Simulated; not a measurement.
## 1T-PtTe2 5 layers, AA: dipole of the cell against applied field, fitted and tested on a withheld row

System: 1T-PtTe2 5 layers, AA, 10 Te and 5 Pt in the cell. Cell as run: a = 4.037, b = 4.037, c = 41.241 Å, angles 90.0, 90.0, 120.0°, 15 atoms. From the study “5-layer 1T-PtTe2 (AA) in a perpendicular field”.

Method: plane-wave DFT, PBE-D3(BJ), built-in PAW; response to a field along the normal, atoms held. The program's warnings: xc potential rough in thin density. There is no gap over 0.03 eV, with or without the field. The main runs have no spin polarisation; a magnetic state could lie lower and would change these results. Spin-orbit coupling is left out, which matters for the bands of elements this heavy.

The table, with one value held back:

```csv
applied field (V/Å),dipole of the cell (e·Å)
-0.1,-0.2021
0,0.0000
0.1,0.2021
0.2,?
0.3,0.6063
```

Q: What dipole of the cell should the row at applied field = 0.2 V/Å hold? Fit a suitable law to the other rows.

**Law.** In a weak field the induced dipole is proportional to the field, so the points should lie on a straight line whose intercept is the permanent dipole. In symbols, p = c0 + c1 F, with dipole of the cell in e·Å.

**Fit.** Least squares on 4 rows: the means are 0.075 for F and 0.151575 for the value; the sums about the means are Sxx = 0.0875 and Sxy = 0.176837. So c1 = Sxy/Sxx = 2.021 and c0 = 0.151575 − c1 × 0.075 = 0.

```
applied field (V/Å)  computed       fit  computed − fit
               -0.1   -0.2021  -0.20210         0.00000
                  0    0.0000   0.00000         0.00000
                0.1    0.2021   0.20210         0.00000
                0.3    0.6063   0.60630         0.00000
```

The slope, 2.02 e Å²/V, is the response of the cell; times 14.40 eV Å it is a polarisability volume α of 29.1 Å³. Over the cell's area of 14.12 Å², 4πα/A = 25.9 Å, which in a slab model is d (1 − 1/ε).

**Prediction.** At applied field = 0.2 V/Å the law predicts 0.40420 e·Å. The computed value is 0.4042 e·Å, within one unit of its last digit of the prediction. The row lies between fitted rows, so this is an interpolation. The miss is of the size of the rounding of the printed values.

Wall times in the study that this comes from, which may hold more runs than are used here (PBE-D3(BJ), Te2Pt, 15 atoms, k-mesh 12×12×1, cutoff 420 eV), all on 4 threads of Arm Neoverse V2, shared host:

| run | runs | wall time |
| --- | --- | --- |
| SCF, bands and DOS | 1 | 2.6 min |
| SCF and bands | 4 | 2.8 to 3.1 min each |

[Logs are printed without paths, hosts, clocks, repeated set-up lines and the standing remarks that a program may print on its own settings, such as how far it seeks lower states.]

[Hosts, paths, dates, database ids (printed as entryN), source tags and the programs' standing remarks are cut or masked in the printed files.]

[Maps of the electrostatic potential energy from the program leave out the sawtooth potential of an applied field or a dipole correction, so their vacuum need not be flat; planar profiles and work functions include it.]
